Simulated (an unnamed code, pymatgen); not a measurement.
# Simulating diffraction from BiMo

Aim: the powder lines of BiMo, from the structure by a short script. The structure is made up (other elements in a known structure type) and was relaxed with DFT (PBE) in that symmetry; it need not be stable.

Library: pymatgen 2026.9.24; kinematic powder X-ray diffraction, neutral independent atoms without anomalous dispersion, Lorentz-polarisation factor of an unpolarised beam without monochromator. For the neutron runs: kinematic powder neutron diffraction, constant wavelength, bound coherent scattering lengths of natural elements, Lorentz factor 1/(sin² θ cos θ), nuclear scattering alone.

## Run 1: Cu Kα (mean) X-rays, λ = 1.54184 Å

sample.cif:

```cif
data_sample
_cell_length_a 3.47522
_cell_length_b 5.50947
_cell_length_c 4.49646
_cell_angle_alpha 90.0000
_cell_angle_beta 90.0000
_cell_angle_gamma 90.0000
_space_group_name_H-M_alt 'Cmmm'
_space_group_IT_number 65
loop_
_space_group_symop_operation_xyz
  'x,y,z'
  '-x,-y,-z'
  '-x,-y,z'
  'x,y,-z'
  'x,-y,-z'
  '-x,y,z'
  '-x,y,-z'
  'x,-y,z'
  'x+1/2,y+1/2,z'
  '-x+1/2,-y+1/2,-z'
  '-x+1/2,-y+1/2,z'
  'x+1/2,y+1/2,-z'
  'x+1/2,-y+1/2,-z'
  '-x+1/2,y+1/2,z'
  '-x+1/2,y+1/2,-z'
  'x+1/2,-y+1/2,z'
loop_
_atom_site_label
_atom_site_type_symbol
_atom_site_fract_x
_atom_site_fract_y
_atom_site_fract_z
_atom_site_occupancy
  Bi1 Bi 0.500000 0.000000 0.500000 1
  Mo1 Mo 0.000000 0.000000 0.000000 1
```

run.py:

```python
from pymatgen.analysis.diffraction.xrd import XRDCalculator
from pymatgen.io.cif import CifParser

s = CifParser("sample.cif", occupancy_tolerance=1.01).parse_structures(primitive=False)[0]
print(s.composition.formula, "|", len(s), "sites | density %.3f g/cm^3" % s.density)
calc = XRDCalculator(wavelength="CuKa", debye_waller_factors={"Bi": 0.87, "Mo": 0.87})
pat = calc.get_pattern(s, two_theta_range=(10, 75))
print("2theta      d       I   hkl x multiplicity")
for tt, d, i, hkls in zip(pat.x, pat.d_hkls, pat.y, pat.hkls):
    if i >= 1:
        print("%7.3f %7.4f %7.2f  " % (tt, d, i) + " ".join("(" + " ".join(map(str, h["hkl"])) + ")x%d" % h["multiplicity"] for h in hkls))
```

```console
$ python run.py
```

```text
Bi2 Mo2 | 4 sites | density 11.763 g/cm^3
2theta      d       I   hkl x multiplicity
 19.744  4.4965   14.26  (0 0 1)x2
 30.410  2.9393   10.28  (1 1 0)x4
 32.503  2.7547   34.61  (0 2 0)x2
 36.522  2.4603  100.00  (1 1 1)x8
 38.319  2.3490    5.66  (0 2 1)x4
 40.107  2.2482   19.05  (0 0 2)x2
 51.152  1.7858    4.99  (1 1 2)x8
 52.540  1.7418   16.48  (0 2 2)x4
 52.676  1.7376    8.17  (2 0 0)x2
 56.691  1.6237    1.82  (1 3 0)x4
 56.802  1.6208    1.81  (2 0 1)x4
 60.636  1.5272   20.59  (1 3 1)x8
 63.277  1.4697    8.94  (2 2 0)x4
 66.990  1.3969    2.16  (2 2 1)x8
 68.071  1.3774    3.52  (0 4 0)x2
 68.213  1.3748    6.99  (2 0 2)x4
 70.530  1.3352   12.56  (1 1 3)x8
 71.700  1.3163    1.75  (1 3 2)x8
```

It took 1.8 s on 4 threads of Arm Neoverse N1, with other jobs on the host, peak memory 0.16 GiB.

18 lines are printed; the strongest is 111 at 36.52° (d = 2.460 Å).

## Run 2: neutrons of λ = 1.494 Å

Contents of run.py:

```python
from pymatgen.analysis.diffraction.neutron import NDCalculator
from pymatgen.core import Structure

s = Structure.from_file("sample.cif")
print(s.composition.formula, "|", len(s), "sites | density %.3f g/cm^3" % s.density)
calc = NDCalculator(wavelength=1.494)
pat = calc.get_pattern(s, two_theta_range=(10, 90))
print("two_theta,d_spacing,intensity,reflections")
for tt, d, i, hkls in zip(pat.x, pat.d_hkls, pat.y, pat.hkls):
    if i < 1:
        continue
    print(f"{tt:.3f},{d:.4f},{i:.2f}," + " ".join("(" + " ".join(map(str, h["hkl"])) + ")x%d" % h["multiplicity"] for h in hkls))
```

```console
$ python run.py
```

```text
Bi2 Mo2 | 4 sites | density 11.763 g/cm^3
two_theta,d_spacing,intensity,reflections
19.126,4.4965,1.15,(0 0 1)x2
31.468,2.7547,31.02,(0 2 0)x2
35.351,2.4603,100.00,(1 1 1)x8
38.812,2.2482,21.09,(0 0 2)x2
50.792,1.7418,26.43,(0 2 2)x4
50.923,1.7376,13.16,(2 0 0)x2
58.567,1.5272,42.09,(1 3 1)x8
61.099,1.4697,19.74,(2 2 0)x4
65.686,1.3774,8.89,(0 4 0)x2
65.822,1.3748,17.72,(2 0 2)x4
68.035,1.3352,33.86,(1 1 3)x8
74.781,1.2301,29.98,(2 2 2)x8
78.992,1.1745,14.07,(0 4 2)x4
83.291,1.1241,6.65,(0 0 4)x2
85.417,1.1013,25.98,(1 3 3)x8
85.620,1.0992,25.93,(3 1 1)x8
87.587,1.0794,12.70,(2 4 0)x4
```

Time and hardware: 1.8 s on 4 threads of Arm Neoverse N1 (shared host), peak memory 0.16 GiB.

17 lines are printed; the strongest is 111 at 35.35° (d = 2.460 Å).

**Reading.** The cell of run 1 is orthorhombic, Cmmm. All indices obey h+k=2n, so the lattice is C-centred (C). The space group sets no further condition on zones or rows. Absences alone leave C222, Cmm2, C2mm, Cm2m and Cmmm; intensities must choose among them.

[Logs are printed without paths, hosts, clocks, repeated set-up lines and the standing remarks that a program may print on its own settings, such as how far it seeks lower states.]

[A formula made up here can match a known compound.]
